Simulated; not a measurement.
# What other settings do to the phonons of MoS3 (built on the sites of a database entry of WO3), part 2 of 2

Wanted: the effect of changed and faulty phonon settings on MoS3 (built on the sites of a database entry of WO3).

DFT PBEsol, scalar-relativistic, plane waves, PseudoDojo norm-conserving pseudopotentials.

So far, highest frequency on the path or at a solved wavevector (cm⁻¹): step 3 (response at finite wavevector) 507.

The structure was built from a prototype and need not be the compound's stable phase.

## Step 5: Test: a typed displacement of 0.0005 Å

The change under test: a typed displacement of 0.0005 Å. A short step drowns in force noise and a long one picks up anharmonic terms. Against the base run the input also has finite displacements, to which this key belongs, in place of linear response, in the unit cell.

input.yaml reads:

```yaml
crystal:
  lattice:
    - [4.6295550062, 0.0, 0.0]
    - [0.0, 4.6295550062, 0.0]
    - [0.0, 0.0, 4.6295550062]
  atoms:
    - { symbol: Mo, position: [0.0, 0.0, 0.0] }
    - { symbol: S, position: [0.0, 0.0, 0.5] }
    - { symbol: S, position: [0.0, 0.5, 0.0] }
    - { symbol: S, position: [0.5, 0.0, 0.0] }
kpoints:
  mp_grid: { grid: [8, 8, 8] }
hamiltonian:
  xc: pbesol
  pseudopotentials: { kind: nc, accuracy: standard }
scf:
  occupations: { method: methfessel_paxton, width: 0.15 }
output:
  eigenvalues: true
phonons:
  method: fd
  supercell: [1, 1, 1]
  amplitude: 0.0005
```

Launch:

```sh
dft run input.yaml --threads 4 --pin off --max-ram 7168MiB --backend cpu --events-out ev --progress --plain --runs-dir out
```

Numbers of over 12 decimals in the logs are rounded to 6 here.

The program printed:

```text
[...]
Crystal: 4 atoms, lattice volume = 99.224 Å³
Basis set: ecut = 1088.45545 eV, 8217 PW (Γ), exchange–correlation on 100×100×100 points (8 copies of the dense FFT grid, shifted against one another)
Bands: 20, of which v1, the nominal top of the filled ones, is band 16 counted from 1 (15 counted from 0)
Symmetry: 48 space group operations
k-points: 35 of 512
[...]
SCF iter   1: F=—  HF=-2812.871241 eV  |F-HF|=—  |Δ(HF+E_count)|=         —  Δρ=6.75e-2  dr2=7.07e0  ethr=3.10e-3  ⟨swp⟩=7.7  Hψ=4240  notcnv=0
[...]
SCF iter   9: F=-2811.733987 eV  HF=-2811.733987 eV  |F-HF|=1.82e-12  |Δ(HF+E_count)|=  1.14e-11  S|Δr|=    0.00e0  Δρ=2.69e-8  dr2=3.16e-13  ethr=1.00e-12  ⟨swp⟩=9.5  Hψ=4973  notcnv=0
SCF 1 converged in 9 iterations: F = -2811.733987 eV  dr2 = 3.16e-13
Symmetry: 6 space group operations
k-points: 65 of 512 (time reversal used)
[...]
SCF iter   6: F=-2811.733987 eV  HF=-2811.733987 eV  |F-HF|=4.55e-13  |Δ(HF+E_count)|=  9.09e-13  S|Δr|=    0.00e0  Δρ=7.97e-9  dr2=1.17e-13  ethr=1.00e-12  ⟨swp⟩=6.6  Hψ=6493  notcnv=0
SCF 2 converged in 6 iterations: F = -2811.733987 eV  dr2 = 1.17e-13
Symmetry: 2 space group operations
k-points: 150 of 512 (time reversal used)
[...]
SCF iter   5: F=-2811.733986 eV  HF=-2811.733986 eV  |F-HF|=4.55e-13  |Δ(HF+E_count)|=    0.00e0  S|Δr|=    0.00e0  Δρ=6.39e-9  dr2=3.58e-14  ethr=1.00e-12  ⟨swp⟩=6.9  Hψ=16206  notcnv=0
SCF 3 converged in 5 iterations: F = -2811.733986 eV  dr2 = 3.58e-14
SCF converged after 9 iterations
[...]
Free energy (F): -2811.733987 eV
[...]
Internal energy: -2811.736947 eV  (E = F + TS)
E sigma→0 (E₀):  -2811.734727 eV
Entropy (-TS):   0.002960 eV (0.740 meV/atom)
Fermi energy:    5.308876 eV
[...]
--- Band table (eV; the first three rows and the last of 35) ---
  k-point 0: bands = [... 12 lower, 3.6643, 4.2415, 4.2415, 4.2415, 4.9548, 4.9548, 4.9548, 6.0237]
  k-point 1: bands = [... 12 lower, 3.6692, 4.1691, 4.2315, 4.5645, 4.5645, 5.2210, 5.2210, 6.0290]
  k-point 2: bands = [... 12 lower, 3.5024, 3.6812, 4.0041, 4.6840, 4.6840, 5.9616, 5.9616, 6.0399]
  k-point 34: bands = [... 12 lower, 0.3685, 5.7851, 5.7851, 5.7851, 7.1005, 7.1005, 7.1005, 9.9567]
--- Phonons: 2 displaced members + reference (amplitude 0.0005 Å, Σ member SCF iterations 11) ---
  symmetry images taken by strict's conditions (phonons.symmetry_images: auto; settled by no image being taken that strict refuses)
  ASR residual: 6.053e-5 → 0.000e0 eV/Å²; symmetrization residual: 6.134e-5 eV/Å²
  largest component of a force at the reference: 7.2e-30 eV/Å
  ASR residual per site (eV/Å²): 4.09e-5 6.05e-5 6.05e-5 6.05e-5
[...]
zero-point energy: 0.119922 eV/cell   skipped modes (ω ≤ 0): 3   left out of the sums: 1.14e-4 of the cell's modes: C_V's classical limit lies that fraction below 3 k_B per atom; for a crystal, a wire or a layer, F and S can be off by more, and a phonons.interpolated_qmesh denser along its periods is the remedy for the sampling
```

The job ended after 30 s (4 threads of Arm Neoverse V2, shared host; peak memory 1.1 GiB; 2 min of CPU time).

This step gave:

```yaml
sum_rule_residual_before_enforcement: 6.05e-5 eV/Å²
```

Patterns of degenerate modes are one choice out of their space. Modes at Γ, with each element's share of the kinetic energy:

```csv
mode,frequency (cm⁻¹),symmetry,Mo %,S %
1,0.0,acoustic,50,50
2,0.0,acoustic,50,50
3,0.0,acoustic,50,50
4,56.1,T1u,44,56
5,56.1,T1u,44,56
6,56.1,T1u,44,56
7,107.3,T2u,0,100
8,107.3,T2u,0,100
9,107.3,T2u,0,100
10,378.1,T1u,6,94
11,378.1,T1u,6,94
12,378.1,T1u,6,94
```

With finite displacements and a typed displacement of 0.0005 Å in place of linear response, the modes at Γ move by less than 0.1 cm⁻¹.

## Step 6: Test: Methfessel-Paxton smearing 0.05 eV

The change under test: Methfessel-Paxton smearing 0.05 eV. Smearing changes how the states near the Fermi level or the gap screen a displacement.

input.yaml, the sections that differ from step 5:

```yaml
scf:
  occupations: { method: methfessel_paxton, width: 0.05 }
phonons:
  method: dfpt
  qmesh: [2, 2, 2]
  temperatures: { t_max: 1000, t_step: 50 }
  qpath:
    path:
      - [[0.0, 0.0, 0.0], [0.0, 0.5, 0.0], [0.5, 0.5, 0.0], [0.0, 0.0, 0.0], [0.5, 0.5, 0.5], [0.0, 0.5, 0.0]]
      - [[0.5, 0.5, 0.5], [0.5, 0.5, 0.0]]
    npoints: 10
# crystal, kpoints, hamiltonian, output: as in step 5
```

The program printed:

```text
Engine: dft, aarch64-unknown-linux-gnu
Pseudopotentials: kind: nc
Pseudopotential: Mo, nc, valence charge 14, recommended cutoff 1088.45545 eV (normal), Mo.nc.paw (PseudoDojo's, or run here from an input of PseudoDojo's; its table is named by hamiltonian.pseudopotentials.accuracy)
Pseudopotential: S, nc, valence charge 6, recommended cutoff 707.496042 eV (normal), S.nc.paw (PseudoDojo's, or run here from an input of PseudoDojo's; its table is named by hamiltonian.pseudopotentials.accuracy)
Functional definition: PBEsol
  exchange = pbesol_x
  correlation = pbesol_c
Crystal: 4 atoms, lattice volume = 99.224 Å³
Basis set: ecut = 1088.45545 eV, 8217 PW (Γ), exchange–correlation on 100×100×100 points (8 copies of the dense FFT grid, shifted against one another)
Bands: 20, of which v1, the nominal top of the filled ones, is band 16 counted from 1 (15 counted from 0)
Symmetry: 48 space group operations
k-points: 35 of 512
Non-local potential: Mo, projectors of the file, l = 0: 2, l = 1: 2, l = 2: 2
Non-local potential: S, projectors of the file, l = 0: 2, l = 1: 2, l = 2: 2
Initial density: superposition of atomic densities (chi_scale 0.1, normalization cell, long waves kept (reshape's long-wave potential 0.00 eV rms))
Initial wavefunctions: pseudopotential atomic-orbital guess
Functional: x = pbesol(κ = 0.804, μ = 0.123457), c = pbesol(β = 0.046)
SCF iter   1: F=—  HF=-2812.866369 eV  |F-HF|=—  |Δ(HF+E_count)|=         —  Δρ=6.73e-2  dr2=7.02e0  ethr=3.10e-3  ⟨swp⟩=8.7  Hψ=4437  notcnv=0
preconditioner: auto → LDOS  [metal: Δε(μ)=0.001 eV  Ē_g=7.456 eV  σ=0.050 eV  W_gap=0.01  n_scr=18 (ndim 8)  ℏωp=18.3 eV  f_vac=0.103  D(μ)=9.68/eV (n_scr^D=122)  β→1.0]
SCF iter   2: F=—  HF=-2811.898300 eV  |F-HF|=—  |Δ(HF+E_count)|=   9.68e-1  S|Δr|=    0.00e0  Δρ=3.22e-2  dr2=1.55e0  ethr=3.10e-3  ⟨swp⟩=3.7  Hψ=1749  notcnv=0
SCF iter   3: F=—  HF=-2811.742079 eV  |F-HF|=—  |Δ(HF+E_count)|=   1.56e-1  S|Δr|=    0.00e0  Δρ=5.89e-3  dr2=5.04e-2  ethr=3.10e-3  ⟨swp⟩=3.1  Hψ=1196  notcnv=0
SCF iter   4: F=—  HF=-2811.737418 eV  |F-HF|=—  |Δ(HF+E_count)|=   4.66e-3  S|Δr|=    0.00e0  Δρ=9.93e-4  dr2=1.61e-3  ethr=1.57e-4  ⟨swp⟩=2.8  Hψ=1250  notcnv=0
SCF iter   5: F=—  HF=-2811.737176 eV  |F-HF|=—  |Δ(HF+E_count)|=   2.43e-4  S|Δr|=    0.00e0  Δρ=9.81e-5  dr2=6.83e-6  ethr=5.02e-6  ⟨swp⟩=2.4  Hψ=1139  notcnv=0
SCF iter   6: F=—  HF=-2811.737187 eV  |F-HF|=—  |Δ(HF+E_count)|=   1.16e-5  S|Δr|=    0.00e0  Δρ=2.08e-5  dr2=2.84e-7  ethr=2.13e-8  ⟨swp⟩=2.8  Hψ=1504  notcnv=0
SCF iter   7: F=—  HF=-2811.736917 eV  |F-HF|=—  |Δ(HF+E_count)|=   2.71e-4  S|Δr|=    0.00e0  Δρ=4.08e-6  dr2=1.60e-8  ethr=8.88e-10  ⟨swp⟩=2.3  Hψ=1166  notcnv=0
SCF iter   8: F=—  HF=-2811.736917 eV  |F-HF|=—  |Δ(HF+E_count)|=  3.15e-10  S|Δr|=    0.00e0  Δρ=8.30e-7  dr2=7.41e-10  ethr=5.02e-11  ⟨swp⟩=2.0  Hψ=959  notcnv=0
SCF iter   9: F=—  HF=-2811.736917 eV  |F-HF|=—  |Δ(HF+E_count)|=  2.77e-11  S|Δr|=    0.00e0  Δρ=1.45e-7  dr2=2.62e-11  ethr=2.32e-12  ⟨swp⟩=2.8  Hψ=1269  notcnv=0
SCF iter  10: F=-2811.736917 eV  HF=-2811.736917 eV  |F-HF|=9.09e-13  |Δ(HF+E_count)|=  4.55e-12  S|Δr|=    0.00e0  Δρ=3.05e-8  dr2=1.81e-12  ethr=1.00e-12  ⟨swp⟩=7.7  Hψ=4083  notcnv=0
SCF 1 converged in 10 iterations: F = -2811.736917 eV  dr2 = 1.81e-12
[...]
eigensolver tolerance schedule: the retry pair's looser diagonalisation over-reported the residual by 255261.37 of it (diagonalisation noise at an unbounded share of the residual, at the tolerance the schedule requests for it); recorded, not acted on — ethr = c·dr2/N_el stays at c = 1.0e-1
[...]
SCF 2 converged in 8 iterations: F = -2811.736917 eV  dr2 = 7.48e-12
phonons: the bands overlap, so this run is a metal and interpolates without the dipole-dipole term. If the crystal is really an insulator or semiconductor, its LO-TO splitting is missing
NSCF: frozen V_eff on 35 k-points
WARN: eigensolver did not converge in 6 slots of this pass, the one above among them; of largest residual over every band (k=31): 1 band(s) unlocked (lowest unlocked band 19, counted from 0; max residual 1.22e-3 eV among the unlocked bands, 1.22e-3 eV over every band); of lowest unlocked band (k=26): band 19
NSCF: frozen V_eff on 125 k-points
DFPT response loops at q = (0, 0, 0) (fractional): preconditioner auto → Kerker (q_TF=auto, 2.259 Å⁻¹) (partly filled bands, converged f_vac=0.143); β = 1.00, the filter's whole step (`scf.mixing.beta` (0.50) is not read by the response loops under this deck's `scf.mixing.preconditioner`; to damp them name `kerker` or `kerker_dos`, under which they read `scf.mixing.beta`, and type it under 1.00, their step now; both keys bind the ground state too); Broyden in place of MSR1
NSCF: frozen V_eff on 250 k-points
DFPT response loops at q = (0, 0, -0.5) (fractional): mixed as the last ones told, above
```

Wall time 2.4 min (4 threads); peak memory 2.2 GiB.

The run was cut off at the time limit after its SCF cycle had converged; no result of it is taken.

The program's message: “Warning: RAYON_NUM_THREADS=4 ignore”

## Step 7: Outcome

| Quantity | Value |
| --- | --- |
| highest optical mode at the zone centre (no LO-TO term), base | 378 cm⁻¹ |
| lowest optical zone-centre mode, base | 56.1 cm⁻¹ |
| highest optical mode at the zone centre (no LO-TO term), a typed displacement of 0.0005 Å | 378 cm⁻¹ |
| lowest optical zone-centre mode, a typed displacement of 0.0005 Å | 56.1 cm⁻¹ |

What this shows: With a typed displacement of 0.3 Å the run was stopped at its time limit after 60 s, which says nothing on the setting. With finite displacements and a typed displacement of 0.0005 Å in place of linear response, the modes at Γ move by less than 0.1 cm⁻¹. With Methfessel-Paxton smearing 0.05 eV the run was stopped at its time limit after 144 s, which says nothing on the setting. The base run itself has imaginary modes: it ran to its end, but the structure is not a minimum. With no gap, or one that is small against the smearing, the frequencies hang on the k mesh and the smearing, most of all near Kohn anomalies. A phonon run warned that its eigensolver left some bands unconverged in a pass. The starting cell was built on a prototype and not taken from a measurement, so the phase need not exist. These are harmonic frequencies at zero temperature: anharmonic shifts, linewidths and thermal expansion are left out.

[Logs are printed without paths, hosts, clocks, repeated set-up lines and the standing remarks that a program may print on its own settings, such as how far it seeks lower states.]

[Hosts, paths, dates, database ids (printed as entryN), source tags and the programs' standing remarks are cut or masked in the printed files.]
